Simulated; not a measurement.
# The 3-layer 1T-ZrS2 (AA) between two gates

Aim: screening and gap of the neutral 3-layer 1T-ZrS2 (AA) between oppositely charged gates.

Method: plane-wave DFT, PBE-D3(BJ), built-in PAW (set soft_1); PAW set soft_1, in the first sound run; inputs show where later runs differ.

## (1) Starting point

The cell holds 9 atoms: 6 S and 3 Zr. Its edges and angles: a = 3.680 Å, b = 3.680 Å, c = 61.952 Å, α = 90.0°, β = 90.0°, γ = 120.0°. Regions: layer 1: 1T-ZrS2, 3 atoms (2 S and 1 Zr); layer 2: 1T-ZrS2, 3 atoms (2 S and 1 Zr); layer 3: 1T-ZrS2, 3 atoms (2 S and 1 Zr). Vacuum lies along c.

## (2) Relaxing the slab

The starting cell is a guess, so the in-plane lattice and the atoms are relaxed first, with the slab cut off from its images along the normal.

input.yaml

```yaml
crystal:
  lattice:
    - [3.68, 0.0, 0.0]
    - [-1.84, 3.1869734859, 0.0]
    - [0.0, 0.0, 61.9524123884]
  atoms:
    - { symbol: S, position: [0.6666666667, 0.3333333333, 0.3752880494] }
    - { symbol: Zr, position: [0.0, 0.0, 0.4007172781] }
    - { symbol: S, position: [0.3333333333, 0.6666666667, 0.4261465068] }
    - { symbol: S, position: [0.6666666667, 0.3333333333, 0.4745707713] }
    - { symbol: Zr, position: [0.0, 0.0, 0.5] }
    - { symbol: S, position: [0.3333333333, 0.6666666667, 0.5254292287] }
    - { symbol: S, position: [0.6666666667, 0.3333333333, 0.5738534932] }
    - { symbol: Zr, position: [0.0, 0.0, 0.5992827219] }
    - { symbol: S, position: [0.3333333333, 0.6666666667, 0.6247119506] }
  periodic: [true, true, false]
kpoints:
  mp_grid: { grid: [12, 12, 1] }
hamiltonian:
  xc: pbe
  dispersion: d3bj
  pseudopotentials: { kind: paw, paw: { folder: soft_1 } }
scf:
  occupations: { method: fermi_dirac, width: 0.05 }
  convergence: { dr2_threshold: 1.0e-09 }
relax:
  f_tol: 0.004
  max_steps: 90
  cell: {}
output:
  write_potential: true
  write_density: true
  volumetric_format: npy
```

On the command line:

```sh
$ dft run input.yaml --threads 4 --pin off --max-ram 8192MiB --backend cpu --events-out ev --progress --plain --runs-dir out
```

Numbers of over 12 decimals in the logs are rounded to 6 here.

The log of the run:

```text
Warning: relax.cell: scf.convergence.dr2_threshold = 1e-9 eV is looser than the 1.38926344052e-10 eV advised for a relaxation that steers and ends on the stress (1e-10 eV for each atom of the cell: 9, times the square of relax.cell.stress_2d_tol = 0.05 N/m over 25.5 Å (the atoms' height at the walk's start and 5 Å past either face), 1.964e-2 GPa, over a crystal's default 0.05). What an SCF threshold leaves in a stress goes as its square root, and in the free energy as the threshold itself, and one threshold admits the most on a small cell: [figures from the program's tests cut] Set scf.convergence.dr2_threshold to 1.38926344052e-10 eV or tighter. [rest of the remark cut]
Engine: dft, aarch64-unknown-linux-gnu
Pseudopotentials: kind: paw
Pseudopotential: S, paw, valence charge 6, recommended cutoff 420 eV (normal), soft_1/S.paw
Pseudopotential: Zr, paw, valence charge 12, recommended cutoff 420 eV (normal), soft_1/Zr.paw
Functional definition: PBE
  parameter kappa = 0.804
  parameter beta = 0.066725
  exchange = pbe_x(kappa = kappa, mu = beta*pi^2/3)
  correlation = pbe_c(beta = beta)
Crystal: 9 atoms, lattice volume = 726.582 Å³
Basis set: ecut = 420 eV, 14175 PW (Γ), exchange–correlation on 50×50×864 points (8 copies of the dense FFT grid, shifted against one another)
Bands: 45, of which v1, the nominal top of the filled ones, is band 36 counted from 1 (35 counted from 0)
Symmetry: 12 space group operations
Space group: P-3m1 (ITA 164), of the structure as read, at distance tolerance 9.0e-5 Å
k-points: 19 of 144
Non-local potential: S, projectors of the file, l = 0: 2, l = 1: 2, l = 2: 1
Non-local potential: Zr, projectors of the file, l = 0: 3, l = 1: 2, l = 2: 2, l = 3: 1
PAW form: soft (Blöchl's): semilocal exchange-correlation on the pseudo side does not see the compensation charge
PAW one-centre angular grid: S, 110 points (default); XC on 64 Gauss nodes
PAW one-centre angular grid: Zr, 590 points (default); XC on 64 Gauss nodes
Initial density: superposition of atomic densities (neutral atoms: chi_scale 0, normalization atom)
Initial wavefunctions: pseudopotential atomic-orbital guess
Functional: x = pbe(κ = 0.804, μ = 0.219515), c = pbe(β = 0.066725)
SCF iter   1: F=—  HF=-17982.635055 eV  |F-HF|=—  |Δ(HF+E_count)|=         —  Δρ=2.70e-2  dr2=9.31e0  ethr=3.10e-3  ⟨swp⟩=11.9  Hψ=5827  notcnv=0
preconditioner: auto → Resta (q_TF=auto, 1.856 Å⁻¹)  ε∞=2.5  [insulator: Δε(μ)=1.670 eV  Ē_g=7.789 eV  σ=0.050 eV  W_gap=1.00  n_scr=36 (ndim 8)  ℏωp=9.5 eV  f_vac=0.688  D(μ)=0.00/eV (n_scr^D=0)  ε∞_Penn≈2.5  vacuum switching on, ρ_ref=4.4e-3 e/Å³]
SCF iter   2: F=—  HF=-17980.436653 eV  |F-HF|=—  |Δ(HF+E_count)|=    2.20e0  Δρ=1.18e-2  dr2=2.08e0  ethr=3.10e-3  ⟨swp⟩=4.8  Hψ=2231  notcnv=0  defer=47
SCF iter   3: F=—  HF=-17980.161917 eV  |F-HF|=—  |Δ(HF+E_count)|=   2.75e-1  Δρ=6.52e-3  dr2=3.22e-1  ethr=2.89e-3  ⟨swp⟩=3.5  Hψ=1737  notcnv=0  defer=47
SCF iter   4: F=—  HF=-17980.147060 eV  |F-HF|=—  |Δ(HF+E_count)|=   1.49e-2  Δρ=2.78e-3  dr2=5.36e-2  ethr=4.48e-4  ⟨swp⟩=3.2  Hψ=1370  notcnv=0  defer=39
SCF iter   5: F=—  HF=-17980.150666 eV  |F-HF|=—  |Δ(HF+E_count)|=   3.61e-3  Δρ=5.41e-4  dr2=1.84e-3  ethr=7.45e-5  ⟨swp⟩=3.4  Hψ=1919  notcnv=0  defer=39
SCF iter   6: F=—  HF=-17980.151886 eV  |F-HF|=—  |Δ(HF+E_count)|=   1.22e-3  Δρ=2.46e-4  dr2=3.50e-3  ethr=2.56e-6  ⟨swp⟩=3.3  Hψ=1703  notcnv=0  defer=39
SCF iter   7: F=—  HF=-17980.151595 eV  |F-HF|=—  |Δ(HF+E_count)|=   2.92e-4  Δρ=1.14e-4  dr2=1.87e-4  ethr=2.56e-6  ⟨swp⟩=2.4  Hψ=1137  notcnv=0  defer=39
SCF iter   8: F=—  HF=-17980.151559 eV  |F-HF|=—  |Δ(HF+E_count)|=   3.55e-5  Δρ=1.61e-5  dr2=4.41e-6  ethr=2.59e-7  ⟨swp⟩=3.2  Hψ=1719  notcnv=0  defer=39
SCF iter   9: F=—  HF=-17980.151932 eV  |F-HF|=—  |Δ(HF+E_count)|=   3.73e-4  Δρ=1.39e-5  dr2=4.62e-6  ethr=6.12e-9  ⟨swp⟩=3.3  Hψ=1959  notcnv=0  defer=39
SCF iter  10: F=—  HF=-17980.151931 eV  |F-HF|=—  |Δ(HF+E_count)|=   5.84e-7  Δρ=2.75e-6  dr2=7.73e-8  ethr=6.12e-9  ⟨swp⟩=2.2  Hψ=1147  notcnv=0  defer=39
SCF iter  11: F=—  HF=-17980.151931 eV  |F-HF|=—  |Δ(HF+E_count)|=   1.69e-8  Δρ=8.51e-7  dr2=6.24e-9  ethr=1.07e-10  ⟨swp⟩=3.3  Hψ=1952  notcnv=0  defer=39
SCF iter  12: F=-17980.151931 eV  HF=-17980.151931 eV  |F-HF|=7.02e-10  |Δ(HF+E_count)|=   2.39e-9  Δρ=2.09e-7  dr2=4.79e-10  ethr=1.39e-12  ⟨swp⟩=12.8  Hψ=7318  notcnv=0
SCF 1 converged in 12 iterations: F = -17980.151931 eV  dr2 = 4.79e-10
  greatest PAW one-centre occupation: 0.996 electrons in one spin orbital (limit 2), on the Zr atom at site 7 (counted from 0), in its partial waves of l = 0
relax step   1: F+E_penalty+E_count = -17980.15193129 eV  Δ(F+E_penalty+E_count) = +0.000e0 eV  max|allowed force component| = 1.360e0 eV/Å  Δτ_max = 0.0000 Å  P = -11.484 N/m  Ω = 726.582 Å³  fix = [c, alpha, beta]  reactions: c -0.000 N/m  (12 SCF iters, accepted)
Crystal: 9 atoms, lattice volume = 712.449 Å³
Basis set: ecut = 420 eV, 13719 PW (Γ), exchange–correlation on 50×50×864 points (8 copies of the dense FFT grid, shifted against one another)
Initial density: handed on by an earlier stage of this run
Initial wavefunctions: those handed on with the density
iter 1 solved again at ethr=1.27e-3 eV; its pass at ethr=3.10e-3 eV (dr2=9.17e-1 eV) is discarded
SCF iter   1: F=—  HF=-17980.741006 eV  |F-HF|=—  |Δ(HF+E_count)|=         —  Δρ=6.01e-3  dr2=1.04e0  ethr=1.27e-3  ⟨swp⟩=2.1  Hψ=6292  notcnv=0
preconditioner: auto → Resta (q_TF=auto, 1.862 Å⁻¹)  ε∞=2.8  [insulator: Δε(μ)=1.113 eV  Ē_g=7.202 eV  σ=0.050 eV  W_gap=1.00  n_scr=36 (ndim 8)  ℏωp=9.6 eV  f_vac=0.699  D(μ)=0.00/eV (n_scr^D=0)  ε∞_Penn≈2.8  vacuum switching on, ρ_ref=3.8e-3 e/Å³]
SCF iter   2: F=—  HF=-17980.539562 eV  |F-HF|=—  |Δ(HF+E_count)|=   2.01e-1  Δρ=2.84e-3  dr2=1.00e-1  ethr=1.27e-3  ⟨swp⟩=3.3  Hψ=1630  notcnv=0
SCF iter   3: F=—  HF=-17980.516700 eV  |F-HF|=—  |Δ(HF+E_count)|=   2.29e-2  Δρ=1.07e-3  dr2=1.10e-2  ethr=1.39e-4  ⟨swp⟩=3.3  Hψ=1954  notcnv=0
SCF iter   4: F=—  HF=-17980.515175 eV  |F-HF|=—  |Δ(HF+E_count)|=   1.53e-3  Δρ=4.14e-4  dr2=2.75e-3  ethr=1.52e-5  ⟨swp⟩=3.2  Hψ=1952  notcnv=0
SCF iter   5: F=—  HF=-17980.515083 eV  |F-HF|=—  |Δ(HF+E_count)|=   9.19e-5  Δρ=2.03e-4  dr2=1.22e-3  ethr=3.82e-6  ⟨swp⟩=3.0  Hψ=1389  notcnv=0
SCF iter   6: F=—  HF=-17980.515000 eV  |F-HF|=—  |Δ(HF+E_count)|=   8.26e-5  Δρ=6.20e-5  dr2=5.86e-5  ethr=1.70e-6  ⟨swp⟩=2.8  Hψ=1253  notcnv=0
SCF iter   7: F=—  HF=-17980.514999 eV  |F-HF|=—  |Δ(HF+E_count)|=   1.04e-6  Δρ=1.67e-5  dr2=2.06e-6  ethr=8.14e-8  ⟨swp⟩=3.2  Hψ=1768  notcnv=0
[...]
SCF iter  11: F=-17980.729824 eV  HF=-17980.729824 eV  |F-HF|=2.36e-10  |Δ(HF+E_count)|=   1.95e-9  Δρ=2.30e-7  dr2=8.16e-10  ethr=1.39e-12  ⟨swp⟩=11.1  Hψ=8097  notcnv=0
SCF 3 converged in 11 iterations: F = -17980.729824 eV  dr2 = 8.16e-10
relax step   3: F+E_penalty+E_count = -17980.72982396 eV  Δ(F+E_penalty+E_count) = -2.146e-1 eV  max|allowed force component| = 8.076e-2 eV/Å  Δτ_max = 0.1935 Å  P = -1.169 N/m  Ω = 713.500 Å³  energy of the carried Pulay correction = +1.920e-4 eV  fix = [c, alpha, beta]  reactions: c -0.000 N/m  (11 SCF iters, accepted)
[...]
relax step   4: F+E_penalty+E_count = -17980.76230424 eV  Δ(F+E_penalty+E_count) = -3.248e-2 eV  max|allowed force component| = 5.949e-2 eV/Å  Δτ_max = 0.1946 Å  P = -0.159 N/m  Ω = 709.320 Å³  energy of the carried Pulay correction = +2.541e-4 eV  fix = [c, alpha, beta]  reactions: c -0.000 N/m  (12 SCF iters, accepted)
[...]
relax step   5: F+E_penalty+E_count = -17980.76580245 eV  Δ(F+E_penalty+E_count) = -3.498e-3 eV  max|allowed force component| = 2.796e-2 eV/Å  Δτ_max = 0.1580 Å  P = +0.080 N/m  Ω = 710.219 Å³  energy of the carried Pulay correction = +2.407e-4 eV  fix = [c, alpha, beta]  reactions: c +0.000 N/m  (12 SCF iters, accepted)
[...]
relax step   6: F+E_penalty+E_count = -17980.76745467 eV  Δ(F+E_penalty+E_count) = -1.652e-3 eV  max|allowed force component| = 7.930e-3 eV/Å  Δτ_max = 0.0341 Å  P = +0.011 N/m  Ω = 710.716 Å³  energy of the carried Pulay correction = +2.333e-4 eV  fix = [c, alpha, beta]  reactions: c +0.000 N/m  (10 SCF iters, accepted)
[...]
relax step   7: F+E_penalty+E_count = -17980.76770183 eV  Δ(F+E_penalty+E_count) = -2.472e-4 eV  max|allowed force component| = 1.423e-3 eV/Å  Δτ_max = 0.0192 Å  P = -0.007 N/m  Ω = 710.712 Å³  energy of the carried Pulay correction = +2.334e-4 eV  fix = [c, alpha, beta]  reactions: c -0.000 N/m  (9 SCF iters, accepted)
Initial wavefunctions: pseudopotential atomic-orbital guess (no wavefunctions were taken with the density)
iter 1 solved again at ethr=3.39e-7 eV; its pass at ethr=3.10e-3 eV (dr2=2.44e-4 eV) is discarded
SCF iter   1: F=—  HF=-17980.767124 eV  |F-HF|=—  |Δ(HF+E_count)|=         —  Δρ=7.89e-6  dr2=7.32e-8  ethr=3.39e-7  ⟨swp⟩=6.8  Hψ=10117  notcnv=0
eigensolver tolerance schedule: the retry pair's looser diagonalisation over-reported the residual by 3337.83 of it (diagonalisation noise at 0.58 of the residual, at the tolerance the schedule requests for it); recorded, not acted on — ethr = c·dr2/N_el stays at c = 1.0e-1
preconditioner: auto → Resta (q_TF=auto, 1.863 Å⁻¹)  ε∞=2.8  [insulator: Δε(μ)=0.973 eV  Ē_g=7.264 eV  σ=0.050 eV  W_gap=1.00  n_scr=36 (ndim 8)  ℏωp=9.7 eV  f_vac=0.709  D(μ)=0.00/eV (n_scr^D=0)  ε∞_Penn≈2.8  vacuum switching on, ρ_ref=3.8e-3 e/Å³]
SCF iter   2: F=—  HF=-17980.767441 eV  |F-HF|=—  |Δ(HF+E_count)|=   3.17e-4  Δρ=4.26e-6  dr2=3.86e-8  ethr=1.02e-10  ⟨swp⟩=5.4  Hψ=3033  notcnv=0
SCF iter   3: F=—  HF=-17980.767441 eV  |F-HF|=—  |Δ(HF+E_count)|=   3.76e-8  Δρ=2.00e-6  dr2=7.87e-9  ethr=5.37e-11  ⟨swp⟩=2.9  Hψ=1499  notcnv=0
SCF iter   4: F=-17980.767441 eV  HF=-17980.767441 eV  |F-HF|=5.82e-11  |Δ(HF+E_count)|=   1.19e-8  Δρ=2.95e-7  dr2=4.45e-10  ethr=1.39e-12  ⟨swp⟩=15.9  Hψ=8845  notcnv=0
SCF 8 converged in 4 iterations: F = -17980.767441 eV  dr2 = 4.45e-10
relax step   8: F+E_penalty+E_count = -17980.76744091 eV  Δ(F+E_penalty+E_count) = +2.609e-4 eV  max|allowed force component| = 1.381e-3 eV/Å  Δτ_max = 0.0000 Å  P = -0.005 N/m  Ω = 710.712 Å³  fix = [c, alpha, beta]  reactions: c -0.000 N/m  stress off target by 4.70e-3 N/m on what of the cell is left free  SCF on the basis re-selected at this cell (its energy is not comparable with the rows above)  (4 SCF iters)
basis re-selected at this cell: Δ(F+E_penalty+E_count) = +2.609e-4 eV, ΔP = +0.002 N/m vs the last step (what re-selecting the basis moved, of the pressure what is left beyond the Pulay correction that the steps carried, after the strain that the cell walked since its last selection, with what the two solves' SCF thresholds leave and, on support functions, any second-order correction that the steps lacked; it is no m [...]
WARN: The output density's exchange-correlation potential varies sharply where the density is thin. Do not read a vacuum level from v_tot or v_xc, or from such a field of the output density. On a cell that repeats whose density bears no net charge and no dipole along the vacuum's axis use v_es (v_loc + v_h of the components); under efield.dipole_correction with no amplitude use v_es + v_field, which holds any externa [...]
SCF converged after 4 iterations
Free energy (F): -17980.767441 eV
Harris-Foulkes:  -17980.767441 eV  (|F-HF|=5.82e-11)
Internal energy: -17980.767433 eV  (E = F + TS)
E sigma→0 (E₀):  -17980.767437 eV
Entropy (-TS):   -0.000008 eV (-0.001 meV/atom)
Fermi energy:    -5.874655 eV
--- Per-component energies (eV) ---
  E_band       = -1457.521696
  E_kinetic    = 1582.344890
  E_local      = -409546.594494  (includes V_loc(G=0)·N_el)
  E_nonlocal   = 425.001550
  E_hartree    = 203734.327427
  E_xc         = -1000.451507
  E_vxc        = -1048.058128  (∫ρ·V_xc dr)
  E_paw        = -12541.219876  (= ΣΔE_a)
  E_vpaw       = -338.873593  (= ΣTr[D̂ρ^β])
  E_aug_tail   = -0.000072  (compensation charges beyond the density's cutoff)
  E_ewald      = 199368.716593
  E_disp       = -2.891944  (pairwise vdW)
  E_smearing   = -0.000008  (= −TS)
  E_closure    = 0.000000  (closes the sum)
  Σ components = -17980.767441   (vs F -17980.767441, Δ=0.00e0)
--- Forces (eV/Å), atoms counted from 1 ---
  atom   1  S      0.00000000    -0.00000000     0.00009705
  atom   2  Zr    -0.00000000     0.00000000     0.00022819
  atom   3  S      0.00000000     0.00000000    -0.00138075
  atom   4  S      0.00000000    -0.00000000     0.00129831
  atom   5  Zr     0.00000000     0.00000000     0.00000000
  atom   6  S     -0.00000000     0.00000000    -0.00129831
  atom   7  S      0.00000000    -0.00000000     0.00138075
  atom   8  Zr     0.00000000    -0.00000000    -0.00022819
  atom   9  S      0.00000000     0.00000000    -0.00009705
  max |Σ_I F_I| component: 1.86e-17 eV/Å
--- 2D stress c σ (N/m, compression-positive) ---
       -0.004702      -0.000000      -0.000000
       -0.000000      -0.004702      -0.000000
       -0.000000      -0.000000      -0.000000
  P = ½ c Tr σ = -0.0047 N/m
--- Band table (eV; the first three rows and the last of 19) ---
  k-point 0: bands = [... 32 lower, -6.4270, -6.4270, -6.3729, -6.3729, -4.7485, -4.7485, -4.7220, -4.7220, ... 5 higher]
  k-point 1: bands = [... 32 lower, -6.7341, -6.6319, -6.5669, -6.4076, -4.6895, -4.6556, -4.6369, -4.5004, ... 5 higher]
  k-point 2: bands = [... 32 lower, -6.9998, -6.9238, -6.8117, -6.4492, -4.7542, -4.7290, -4.7161, -4.0000, ... 5 higher]
  k-point 18: bands = [... 32 lower, -8.1469, -8.1469, -8.0081, -7.7787, -4.0049, -3.9482, -3.9118, -3.3932, ... 5 higher]
  the weakly bound empty levels are not read free of the cell's end (no_gap_told)
--- Relaxed structure (7 steps of the walk, 7 accepted, 1 SCFs on fresh bases) ---
  F+E_penalty+E_count = -17980.76744091 eV   max|allowed force component| = 1.381e-3 eV/Å   (the final SCF, on the basis selected at the relaxed cell)
  cell:  # Å, volume = 710.7120 Å³
    - [3.639590, 0, 0]
    - [-1.819795, 3.151977, 0]
    - [0, 0, 61.9524123884]
  atoms:
    - { symbol: S, position: [0.666667, 0.333333, 0.383911] }
    - { symbol: Zr, position: [1.2711277906754881e-17, 0, 0.407518] }
    - { symbol: S, position: [0.333333, 0.666667, 0.431076] }
    - { symbol: S, position: [0.666667, 0.333333, 0.476454] }
    - { symbol: Zr, position: [0, 0, 0.5] }
    - { symbol: S, position: [0.333333, 0.666667, 0.523546] }
    - { symbol: S, position: [0.666667, 0.333333, 0.568924] }
    - { symbol: Zr, position: [-1.2711277906754884e-17, 0, 0.592482] }
    - { symbol: S, position: [0.333333, 0.666667, 0.616089] }
```

Wall time 86 s (4 threads of Arm Neoverse V2, shared host); peak memory 1.5 GiB.

The steps of the relaxation:

```
step  energy less that of the first step (eV)  largest force component (eV/Å)  volume (Å³)
   1                                   0.0000                          1.3605       726.58
   2                                  -0.3633                          0.9177       712.45
   3                                  -0.5779                          0.0808       713.50
   4                                  -0.6104                          0.0595       709.32
   5                                  -0.6139                          0.0280       710.22
   6                                  -0.6155                          0.0079       710.72
   7                                  -0.6158                          0.0014       710.71
  8*                                  -0.6155                          0.0014       710.71
```

Relaxation steps marked * repeat the geometry before them on a plane-wave basis chosen anew for their cell, so energy and pressure can jump there.

The run keeps the 12 symmetry operations that it works with, so distortions that break them were not tested.

```
cell as run  before  after  change
      a (Å)   3.680  3.640  -1.1 %
      b (Å)   3.680  3.640  -1.1 %
```

The atoms that moved most (Å, along periodic axes as changes of fractional coordinates times the final cell, across vacuum about the mean position):

```
atom     dx     dy      dz  length
  S9  0.000  0.000  -0.534   0.534
  S1  0.000  0.000   0.534   0.534
 Zr8  0.000  0.000  -0.421   0.421
 Zr2  0.000  0.000   0.421   0.421
  S7  0.000  0.000  -0.305   0.305
  S3  0.000  0.000   0.305   0.305
  S6  0.000  0.000  -0.117   0.117
  S4  0.000  0.000   0.117   0.117
```

The lattice constant a goes from 3.680 to 3.640 Å.

[end of part 1 of 3]

[Logs are printed without paths, hosts, clocks, repeated set-up lines and the standing remarks that a program may print on its own settings, such as how far it seeks lower states.]

[Hosts, paths, dates, database ids (printed as entryN), source tags and the programs' standing remarks are cut or masked in the printed files.]

[Maps of the electrostatic potential energy from the program leave out the sawtooth potential of an applied field or a dipole correction, so their vacuum need not be flat; planar profiles and work functions include it.]
